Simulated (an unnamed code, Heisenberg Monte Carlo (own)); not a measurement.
# From J_ij to an ordering temperature, by hand: 1 ML Fe on Pt(111), fcc site, 3 substrate layers, relaxed

The couplings of 1 ML Fe on Pt(111), fcc site, 3 substrate layers, relaxed come from one DFT run. What ordering temperature do they give in mean field, and can the program's values be reproduced by hand?

Method: PBE; plane-wave spin-polarised DFT, collinear, PAW, exchange couplings from one run's states; PAW set soft_1, in the unnamed code.

In doubt: couplings from runs with rigid moments are approximate, which bears on exchange couplings and what follows from them.

## 1. Starting point

The cell holds 4 atoms: 3 Pt and 1 Fe. Cell: a = 2.773 Å, b = 2.773 Å, c = 20.636 Å, α = 90.0°, β = 90.0°, γ = 120.0°. Relaxed from a cell built as: pseudomorphic film on a typed substrate lattice, hard-sphere layer spacings, unrelaxed, 14 A of vacuum. Vacuum lies along c.

## 2. The couplings

Contents of input.yaml:

```yaml
crystal:
  lattice:
    - [2.77313106, 2.9e-07, 0.0]
    - [-1.38656578, 2.4016018, 0.0]
    - [0.0, 0.0, 20.635847]
  atoms:
    - { symbol: Pt, position: [0.0, 0.0, 0.33365172] }
    - { symbol: Pt, position: [0.66666667, 0.33333333, 0.44740429] }
    - { symbol: Pt, position: [0.33333333, 0.66666667, 0.56307972] }
    - { symbol: Fe, position: [0.0, 0.0, 0.66346827], spin: 3.0 }
magnetization:
  spin_polarized: true
kpoints:
  mp_grid: { grid: [14, 14, 1] }
  band_path:
    path:
      - [0.0, 0.0, 0.0]
      - [0.5000000001, 1.0e-10, 0.0]
      - [0.3333333334, 0.3333333334, 0.0]
      - [0.0, 0.0, 0.0]
    npoints: 11
hamiltonian:
  xc: pbe
  pseudopotentials: { kind: paw, paw: { folder: soft_1 } }
scf:
  occupations: { method: fermi_dirac, width: 0.15 }
  lower_state_search: "off"
output:
  write_bands: true
  eigenstates:
    nscf_kmesh: { grid: [22, 22, 1] }
    top_band: c70
    exchange_couplings: { magnetic: [{ species: Fe }] }
checkpoint:
  read: ground.run
```

Run with:

```bash
$ dft run input.yaml --threads 4 --pin off --max-ram 8192MiB --backend cpu --events-out ev --progress --plain --runs-dir out
```

Numbers of over 12 decimals in the logs are rounded to 6 here.

Output:

```text
[...]
k-point 0 ↑: bands = [... 31 lower, 4.2997, 4.2997, 4.9332, 4.9332, 5.4199, 5.4199, 5.5850, 6.1425, ... 6 higher]
  k-point 1 ↑: bands = [... 31 lower, 4.2319, 4.2806, 4.7865, 4.8974, 5.1232, 5.4163, 5.5460, 6.1456, ... 6 higher]
  k-point 2 ↑: bands = [... 31 lower, 4.0069, 4.2715, 4.4731, 4.8013, 4.8322, 5.4011, 5.5843, 6.1493, ... 6 higher]
  k-point 23 ↓: bands = [... 31 lower, 5.9415, 6.1195, 6.8830, 6.9774, 7.5788, 10.6306, 10.9587, 11.5587, ... 6 higher]
[key lines of the parts left out:]
SCF converged after 3 iterations
Magnetization: 3.2450 μB (36.6225 up, 33.3775 down)
Free energy (F): -42053.405923 eV
Fermi energy:    6.289562 eV
```

Elapsed: 6.3 min, on 4 threads of Arm Neoverse V1, shared host; peak memory 2.5 GiB.

This run about the ferromagnetic state, at constrained moments, gave the couplings below. The convention is E = −Σ J_ij e_i·e_j over ordered pairs of unit vectors, so every pair counts twice and J > 0 favours parallel moments. The Fe atoms that carry the moments see the same couplings, so one of them stands for all; s is +1 for neighbours whose moment is parallel in this state and −1 for opposed ones.

| distance (Å) | neighbours z | s | J (meV) |
| --- | --- | --- | --- |
| 2.77 | 6 | +1 | 12.2 |
| 4.80 | 6 | +1 | -1.68 |

Shells beyond 4.80 Å are left out: from this cut on the running sum stays, over the next shells, within 2.5 % of the sum out to 9.6 Å, so closeness to the program's value is partly built in; the exercise shows the formula.

## 3. Mean-field temperature

In mean field each spin sees h = 2 J₀ m along its own direction, with J₀ = Σ z s J (the 2 comes from counting each pair twice). For classical unit spins m = coth x − 1/x with x = h/k_BT, which is x/3 for small x, so order sets in at k_BT = 2 J₀/3.

| distance (Å) | z × s × J | term (meV) | running J₀ (meV) | 2 J₀/3k_B (K) |
| --- | --- | --- | --- | --- |
| 2.77 | 6 × (+1) × (12.2) | 73.2 | 73.2 | 566 |
| 4.80 | 6 × (+1) × (-1.68) | -10.1 | 63.1 | 488 |

With k_B = 0.08617 meV/K: T = 2 × 63.12 / (3 × 0.08617) = 488 K. The program, summing all shells, gives 493 K.

## 4. Spin waves

A small precession e_i ∝ exp(iq·R_i) about the ferromagnet obeys ħω(q) = (2g/μ)[J(0) − J(q)], without damping, with g = 2, μ = 3.253 the moment in Bohr magnetons that a rotation carries, and J(q) = Σ J cos(q·R). At the point K, q = (0.333, 0.333, 0.000) in fractions of the reciprocal vectors:

| distance (Å) | z | Σ cos(q·R) | (z − Σ cos) × J (meV) |
| --- | --- | --- | --- |
| 2.77 | 6 | -3.00 | 110 |
| 4.80 | 6 | 6.00 | -1.3e-6 |

The sum is 110 meV, so ħω = 4 × 109.8 / 3.253 = 135 meV. The program's branch has 135 meV there.

## 5. A check against total energies

The energy of a collinear order is −Σ z s J a spin, with the signs s of that order. Summed by program over every pair out to 9.6 Å, against the free energies of self-consistent runs at a smearing of 0.15 eV (meV a magnetic atom, above «ferro +»; q in fractions of the reciprocal vectors of the smallest cell):

| typed order | from the couplings | self-consistent | largest moment (μB) |
| --- | --- | --- | --- |
| antiferro q=(0,1/2,0) +− | 86.0 | 114 | 2.95 |

## 6. What came out

| Property | Result |
| --- | --- |
| J₀ from the table | 63.1 meV |
| mean-field temperature by hand | 488 K |
| mean-field temperature of the program | 493 K |
| magnon at K, by hand and by the program | 135 and 135 meV |

**Reading.** The table gives J₀ = 63.1 meV and a mean-field temperature of 488 K, 0.89 % from the program's value. Summed by distance, the neighbours at 2.77 Å support the order most, with 73.2 meV. The negative terms, 1 of 2, work against the order and lower J₀ by 10.1 meV together. The couplings miss the energies of the other orders by up to 25 %; leaving out the last 1 Å of pairs moves the sums by under 0.01 meV.

Caveats: Isotropic couplings in fewer than three dimensions give no order above 0 K, so the mean-field number is a scale of the couplings and no transition. Couplings at another state differ pair by pair by 23 % of their summed size (both at rigid moments); this tests the other formula, not the couplings tabled. In sibling runs with other settings (the kind of rotation and strain; 1 of 6 at rigid moments) the mean-field temperature, where this order stays the lowest by its couplings, runs from 454 to 596 K. This exercise is set only for crystals whose listed pairs give the program's mean-field value within 4 %, so that agreement is no test of the method. Temperatures are for classical spins of fixed length. The program's own search for lower states was off in the run that this rests on.

[Logs and program files are shortened in this print: banners, set-up blocks, solver, clock and traceback lines can be left out without a mark of their own.]

[Logs are printed without paths, hosts, clocks, repeated set-up lines and the standing remarks that a program may print on its own settings, such as how far it seeks lower states.]

[Hosts, paths, dates, database ids (printed as entryN), source tags and the programs' standing remarks are cut or masked in the printed files.]

[Where a cell is said to come from a database of computed structures, the database is the Materials Project.]
